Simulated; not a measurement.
# Minibands of CdI2/GeI2 superlattices, part 2 of 2

Wanted: band edges and complex bands along the stacking of CdI2/GeI2. The crystals are CdI2 1T layers and GeI2 1T layers, on a common net of side 4.25 Å (-0.7 % and +0.0 % against typed lattice constants near PBE's). Layer spacings come from each crystal relaxed along the normal on that net, and the joins take the mean spacing. The stacks are then relaxed. The first steps treat the bulk crystals alone.

PBE+D3(BJ) DFT, plane waves, PAW files (the session's first sound run).

So far, gap on path (eV): step 3 (band edges, strain -0.007, crystal CdI2 1T layers) 2.29; step 5 (the bulk crystal and its band edges, strain 0, crystal GeI2 1T layers) 1.89; step 7 (band edges of the superlattice, atomic layers of each crystal 3×12) 1.92.

## Step 9: Relaxing the interfaces, stack CdI2 6 / GeI2 3, atomic layers of each crystal 6×3

This step: PBE+D3(BJ) DFT, plane waves, PAW files.

System of this step: CdI2 (6) / GeI2 (3). The cell holds 9 atoms: 6 I, 2 Cd and 1 Ge. Cell: a = 4.250 Å, b = 4.250 Å, c = 20.442 Å, α = 90.0°, β = 90.0°, γ = 120.0°. Regions: 0: CdI2, 6 atoms (4 I and 2 Cd); 1: GeI2, 3 atoms (2 I and 1 Ge). The structure's axis is c.

Contents of input.yaml:

```yaml
crystal:
  lattice:
    - [4.25, 0.0, 0.0]
    - [-2.125, 3.6806079661, 0.0]
    - [0.0, 0.0, 20.4417007386]
  atoms:
    - { symbol: I, position: [0.3333333333, 0.6666666667, 0.0] }
    - { symbol: Cd, position: [0.0, 0.0, 0.084472356] }
    - { symbol: I, position: [0.6666666667, 0.3333333333, 0.1689447119] }
    - { symbol: I, position: [0.3333333333, 0.6666666667, 0.3336459193] }
    - { symbol: Cd, position: [0.0, 0.0, 0.4181182753] }
    - { symbol: I, position: [0.6666666667, 0.3333333333, 0.5025906312] }
    - { symbol: I, position: [0.3333333333, 0.6666666667, 0.6662478173] }
    - { symbol: Ge, position: [0.0, 0.0, 0.7512953156] }
    - { symbol: I, position: [0.6666666667, 0.3333333333, 0.836342814] }
kpoints:
  mp_grid: { grid: [8, 8, 2] }
scf:
  occupations: { method: fixed }
  max_iter: 120
hamiltonian:
  xc: pbe
  dispersion: d3bj
output:
  eigenvalues: false
  forces: true
relax:
  f_tol: 0.02
  max_steps: 40
```

The run is started by

```bash
$ dft run input.yaml --threads 4 --pin off --max-ram 10240MiB --backend cpu --events-out ev --progress --plain --runs-dir out
```

It took 16 s on 4 threads of Arm Neoverse N1, shared host; peak memory 1.1 GiB.

Hardly anything moved in the relaxation; the energy changed by under 0.2 meV an atom.

This step gave:

| Quantity | Value |
| --- | --- |
| free energy | -65888.6832 eV |
| Fermi energy | 6.346 eV |

The largest force component on a free atom ends at 0.0039 eV/Å.

## Step 10: Band edges of the superlattice, atomic layers of each crystal 6×3

This step: PBE DFT, plane waves, PAW files.

Another period, with its own band edges.

Changes to input.yaml since step 9:

```diff
@@ -17,2 +17,3 @@
   mp_grid: { grid: [8, 8, 2] }
+  band_path: { path: [VBM, CBM], npoints: 24 }
 scf:
@@ -22,8 +23,6 @@
   xc: pbe
-  dispersion: d3bj
 output:
-  eigenvalues: false
-  forces: true
-relax:
-  f_tol: 0.02
-  max_steps: 40
+  eigenvalues: true
+  write_potential: true
+  write_density: true
+  volumetric_format: npy
```

It took 1.8 min on 4 threads; peak memory 1.1 GiB.

Numbers from this step:

| Property | Result |
| --- | --- |
| free energy | -65885.7775 eV |
| gap on the k-mesh | 1.902 eV |
| gap on path | 1.880 eV, by band count; negative where bands overlap |
| edge places on path | 0, 0.6585 1/A along the path |

The electronic bands at the labelled points (eV, zero at the Fermi level (highest filled level under fixed occupations); # counts the bands kept):

| point | #26 | #27 | #28 | #29 | #30 | #31 | #32 | #33 |
| --- | --- | --- | --- | --- | --- | --- | --- | --- |
| VBM | -0.63 | -0.57 | -0.56 | 0.02 | 2.59 | 2.77 | 2.92 | 3.14 |
| halfway | -0.78 | -0.68 | -0.56 | -0.42 | 2.36 | 2.67 | 2.98 | 3.38 |
| CBM | -0.90 | -0.79 | -0.70 | -0.58 | 1.90 | 2.16 | 2.95 | 3.54 |

The searched edges give 1.88 eV, under the 1.90 eV of the mesh, which misses an edge.

## Step 11: Minibands and complex bands along the stacking, atomic layers of each crystal 6×3

This step: PBE DFT, plane waves, PAW files; complex bands by layer matching along the plane's normal.

Changes to input.yaml since step 10:

```diff
@@ -17,3 +17,2 @@
   mp_grid: { grid: [8, 8, 2] }
-  band_path: { path: [VBM, CBM], npoints: 24 }
 scf:
@@ -25,4 +24,6 @@
   eigenvalues: true
-  write_potential: true
-  write_density: true
-  volumetric_format: npy
+  transmission:
+    leads: [[0, 0]]
+    kpoints: [[0.0, 0.0], [0.0, -0.5]]
+    e_range: [-1.5, 3.38]
+    de: 0.07
```

Elapsed: 39 s, on 4 threads; peak memory 1.1 GiB.

Numbers from this step:

```
decay constant at the filling level, zone centre          : 0.2260 Å⁻¹
decay constant at the filling level, slowest listed point : 0.226 Å⁻¹
```

Lower lead, k parallel (0, 0); values up to 0.8816 1/Å, a degenerate pair printed once or twice; energies at which all values exceed this have no row. Table of Im kz of the slowest decaying states by energy, zero at the highest filled level on the SCF mesh:

| energy (eV) | decay 1 (Å⁻¹) | decay 2 (Å⁻¹) | decay 3 (Å⁻¹) |
| --- | --- | --- | --- |
| -1.430 | 0.622 | - | - |
| -1.220 | 0.434 | - | - |
| -1.010 | 0.282 | - | - |
| -0.800 | - | - | - |
| -0.590 | 0.0185 | 0.170 | - |
| -0.380 | 0.250 | - | - |
| -0.170 | 0.0556 | 0.415 | - |
| -0.030 | 0.117 | 0.470 | - |
| 0.180 | 0.164 | 0.526 | - |
| 0.390 | 0.194 | 0.562 | - |
| 0.600 | 0.212 | 0.587 | - |
| 0.810 | 0.223 | 0.603 | - |
| 1.020 | 0.226 | 0.613 | - |
| 1.230 | 0.221 | 0.618 | - |
| 1.370 | 0.212 | 0.618 | - |
| 1.580 | 0.190 | 0.615 | 0.851 |
| 1.790 | 0.147 | 0.608 | 0.817 |
| 2.000 | 0.595 | 0.786 | - |
| 2.210 | 0.0708 | 0.575 | 0.755 |
| 2.420 | 0.544 | 0.725 | - |
| 2.630 | 0.0865 | 0.465 | 0.694 |
| 2.770 | 0.0980 | 0.473 | 0.672 |
| 2.980 | 0.528 | 0.639 | - |
| 3.190 | 0.160 | 0.544 | 0.602 |

Lower lead, k parallel (0, -0.5); values up to 0.8816 1/Å, a degenerate pair printed once or twice; energies at which all values exceed this have no row. Im kz of the slowest decaying states against energy, zero at the highest filled level on the SCF mesh:

| energy (eV) | decay 1 (Å⁻¹) | decay 2 (Å⁻¹) | decay 3 (Å⁻¹) | decay 4 (Å⁻¹) |
| --- | --- | --- | --- | --- |
| -1.5000 | 0.0776 | 0.185 | - | - |
| -1.2200 | 0.0547 | 0.104 | 0.140 | - |
| -1.0100 | 0.0829 | 0.117 | - | - |
| -0.7300 | 0.0360 | 0.0406 | 0.182 | - |
| -0.5200 | 0.0899 | 0.144 | 0.215 | - |
| -0.2400 | 0.181 | 0.240 | 0.283 | - |
| -0.0300 | 0.216 | 0.252 | 0.334 | - |
| 0.2500 | 0.246 | 0.259 | 0.378 | - |
| 0.5300 | 0.259 | 0.264 | 0.408 | - |
| 0.7400 | 0.255 | 0.272 | 0.424 | 0.873 |
| 1.0200 | 0.242 | 0.276 | 0.439 | 0.835 |
| 1.2300 | 0.227 | 0.275 | 0.446 | 0.807 |
| 1.5100 | 0.193 | 0.266 | 0.450 | 0.769 |
| 1.7200 | 0.146 | 0.255 | 0.451 | 0.739 |
| 2.0000 | 0.236 | 0.447 | 0.699 | - |
| 2.2800 | 0.117 | 0.221 | 0.439 | 0.657 |
| 2.4900 | 0.160 | 0.216 | 0.430 | 0.625 |
| 2.7700 | 0.155 | 0.207 | 0.412 | 0.580 |
| 2.9800 | 0.0149 | 0.195 | 0.393 | 0.546 |
| 3.2600 | 0.175 | 0.195 | 0.352 | 0.498 |

At the listed wavevectors the last open channel is at -0.24 eV and the next at +1.93 eV on the grid. At +0.95 eV, the grid energy nearest the filling level (the middle of the gap on the SCF mesh), the slowest state at the listed wavevectors decays with κ = 0.226 Å⁻¹, its amplitude falling by e over 4.4 Å.

## Step 12: Relaxation, stack CdI2 3 / GeI2 3, atomic layers of each crystal 3×3

This step: PBE+D3(BJ) DFT, plane waves, PAW files.

System of this step: CdI2 (3) / GeI2 (3). The cell holds 6 atoms: 4 I, 1 Cd and 1 Ge. Cell: a = 4.250 Å, b = 4.250 Å, c = 13.621 Å, α = 90.0°, β = 90.0°, γ = 120.0°. Regions: 0: CdI2, 3 atoms (2 I and 1 Cd); 1: GeI2, 3 atoms (2 I and 1 Ge). The structure's axis is c.

Contents of input.yaml:

```yaml
crystal:
  lattice:
    - [4.25, 0.0, 0.0]
    - [-2.125, 3.6806079661, 0.0]
    - [0.0, 0.0, 13.6214107033]
  atoms:
    - { symbol: I, position: [0.3333333333, 0.6666666667, 0.0] }
    - { symbol: Cd, position: [0.0, 0.0, 0.1267679728] }
    - { symbol: I, position: [0.6666666667, 0.3333333333, 0.2535359455] }
    - { symbol: I, position: [0.3333333333, 0.6666666667, 0.4991368817] }
    - { symbol: Ge, position: [0.0, 0.0, 0.6267679728] }
    - { symbol: I, position: [0.6666666667, 0.3333333333, 0.7543990638] }
kpoints:
  mp_grid: { grid: [8, 8, 2] }
scf:
  occupations: { method: fixed }
  max_iter: 120
hamiltonian:
  xc: pbe
  dispersion: d3bj
output:
  eigenvalues: false
  forces: true
relax:
  f_tol: 0.02
  max_steps: 40
```

The job ended after 6.8 s (4 threads; peak memory 0.72 GiB).

Hardly anything moved in the relaxation; the energy changed by under 0.2 meV an atom.

The largest force component on a free atom ends at 0.0039 eV/Å.

## Step 13: Band edges of the superlattice, atomic layers of each crystal 3×3

This step: PBE DFT, plane waves, PAW files.

Changes to input.yaml since step 12:

```diff
@@ -14,2 +14,3 @@
   mp_grid: { grid: [8, 8, 2] }
+  band_path: { path: [VBM, CBM], npoints: 24 }
 scf:
@@ -19,8 +20,6 @@
   xc: pbe
-  dispersion: d3bj
 output:
-  eigenvalues: false
-  forces: true
-relax:
-  f_tol: 0.02
-  max_steps: 40
+  eigenvalues: true
+  write_potential: true
+  write_density: true
+  volumetric_format: npy
```

The job ended after 42 s (4 threads; peak memory 0.69 GiB).

The electronic bands at the labelled points (eV, zero at the Fermi level (highest filled level under fixed occupations); v1 is the highest filled band, c1 the lowest empty one):

| point | v4 | v3 | v2 | v1 | c1 | c2 | c3 | c4 |
| --- | --- | --- | --- | --- | --- | --- | --- | --- |
| VBM | -0.84 | -0.73 | -0.57 | 0.01 | 2.50 | 2.82 | 2.94 | 3.06 |
| halfway | -1.08 | -0.92 | -0.62 | -0.38 | 2.50 | 2.93 | 3.35 | 3.81 |
| CBM | -1.08 | -0.98 | -0.83 | -0.72 | 1.89 | 3.01 | 3.54 | 3.92 |

The searched edges give 1.88 eV, against 1.89 eV on the mesh.

## Step 14: Minibands and complex bands along the stacking, atomic layers of each crystal 3×3

This step: PBE DFT, plane waves, PAW files; complex bands by layer matching along the plane's normal.

Changes to input.yaml since step 13:

```diff
@@ -14,3 +14,2 @@
   mp_grid: { grid: [8, 8, 2] }
-  band_path: { path: [VBM, CBM], npoints: 24 }
 scf:
@@ -22,4 +21,6 @@
   eigenvalues: true
-  write_potential: true
-  write_density: true
-  volumetric_format: npy
+  transmission:
+    leads: [[0, 0]]
+    kpoints: [[0.0, 0.0], [0.0, -0.5]]
+    e_range: [-1.5, 3.38]
+    de: 0.07
```

Elapsed: 22 s, on 4 threads; peak memory 0.79 GiB.

Lower lead, k parallel (0, 0); values up to 1.323 1/Å, a degenerate pair printed once or twice; energies at which all values exceed this have no row. The Im kz of the slowest decaying states by energy, zero at the highest filled level on the SCF mesh:

| energy (eV) | decay 1 (Å⁻¹) | decay 2 (Å⁻¹) | decay 3 (Å⁻¹) | decay 4 (Å⁻¹) |
| --- | --- | --- | --- | --- |
| -1.50 | 0.646 | 1.19 | 1.19 | 1.29 |
| -1.29 | 0.454 | 1.17 | 1.19 | 1.27 |
| -1.08 | 0.261 | 1.15 | 1.19 | 1.26 |
| -0.94 | 1.14 | 1.18 | 1.24 | - |
| -0.73 | 0.128 | 1.12 | 1.17 | 1.23 |
| -0.52 | 0.154 | 1.10 | 1.16 | 1.21 |
| -0.31 | 0.374 | 1.09 | 1.15 | 1.18 |
| -0.17 | 0.441 | 1.08 | 1.14 | 1.17 |
| -0.03 | 0.105 | 0.486 | 1.07 | 1.13 |
| 0.04 | 0.131 | 0.503 | 1.07 | 1.13 |
| 0.25 | 0.182 | 0.541 | 1.06 | 1.11 |
| 0.46 | 0.215 | 0.566 | 1.06 | 1.08 |
| 0.60 | 0.23 | 0.577 | 1.05 | 1.07 |
| 0.81 | 0.244 | 0.588 | 1.01 | 1.08 |
| 1.02 | 0.250 | 0.593 | 0.962 | 1.07 |
| 1.23 | 0.245 | 0.592 | 0.918 | 1.05 |
| 1.37 | 0.236 | 0.589 | 0.890 | 1.04 |
| 1.58 | 0.210 | 0.581 | 0.853 | 1.03 |
| 1.79 | 0.159 | 0.567 | 0.818 | 1.01 |
| 2.00 | 0.546 | 0.787 | 0.996 | 1.16 |
| 2.14 | 0.0586 | 0.528 | 0.766 | 0.985 |
| 2.35 | 0.119 | 0.488 | 0.737 | 0.969 |
| 2.56 | 0.0933 | 0.406 | 0.708 | 0.952 |
| 2.77 | 0.385 | 0.679 | 0.934 | 1.02 |
| 2.91 | 0.140 | 0.446 | 0.659 | 0.923 |
| 3.12 | 0.207 | 0.483 | 0.628 | 0.904 |
| 3.33 | 0.244 | 0.501 | 0.593 | 0.886 |

At the listed wavevectors the last open channel is at -0.17 eV and the next at +1.93 eV on the grid. At +0.95 eV, the grid energy nearest the filling level (the middle of the gap on the SCF mesh), the slowest state at the listed wavevectors decays with κ = 0.244 Å⁻¹, its amplitude falling by e over 4.1 Å.

## Step 15: The same cell, other settings

This step: PBE DFT, plane waves, PAW files; complex bands by layer matching along the plane's normal; changed: output.transmission.de = 1.0, output.transmission.e_range = [-2, 2].

This run repeats an earlier one, its twin (the minibands run), with two settings changed (output.transmission.e_range, output.transmission.de; files written aside). The setting was drawn as a possible misstep, on purpose.

Changes to input.yaml since step 14:

```diff
@@ -24,3 +24,3 @@
     kpoints: [[0.0, 0.0], [0.0, -0.5]]
-    e_range: [-1.5, 3.38]
-    de: 0.07
+    e_range: [-2, 2]
+    de: 1.0
```

Elapsed: 11 s, on 4 threads; peak memory 0.92 GiB.

This number moved little. The least decay constant is 0.241 Å⁻¹ against 0.244 Å⁻¹ in the twin: a change of -1 %, at 0.48 times the CPU time.

Side by side:

| quantity | this run | sound run | difference |
| --- | --- | --- | --- |
| decay constant at the filling level, zone centre (Å⁻¹) | 0.24949 | 0.24889 | 6.0e-4 |
| decay constant at the filling level, slowest listed point (Å⁻¹) | 0.2406 | 0.2438 | -0.00320 |

## Step 16: What came out

```
gap, 3+12 layers                                    : 1.92 eV
gap, 6+3 layers                                     : 1.88 eV
gap, 3+3 layers                                     : 1.88 eV
least decay at +0.95 eV, listed points, 3+12 layers : 0.287 Å⁻¹
least decay at +0.95 eV, listed points, 6+3 layers  : 0.226 Å⁻¹
least decay at +0.95 eV, listed points, 3+3 layers  : 0.244 Å⁻¹
```

**Reading.** The gap is smallest for 6+3 layers and largest for 3+12, a spread of 0.037 eV (1.88 to 1.92 eV). Both layers differ between these two. Thickening the second crystal alone, from 3 to 12 planes, takes the gap from 1.88 to 1.92 eV. A semilocal functional narrows gaps.

[Logs are printed without paths, hosts, clocks, repeated set-up lines and the standing remarks that a program may print on its own settings, such as how far it seeks lower states.]

[Hosts, paths, dates, database ids (printed as entryN), source tags and the programs' standing remarks are cut or masked in the printed files.]
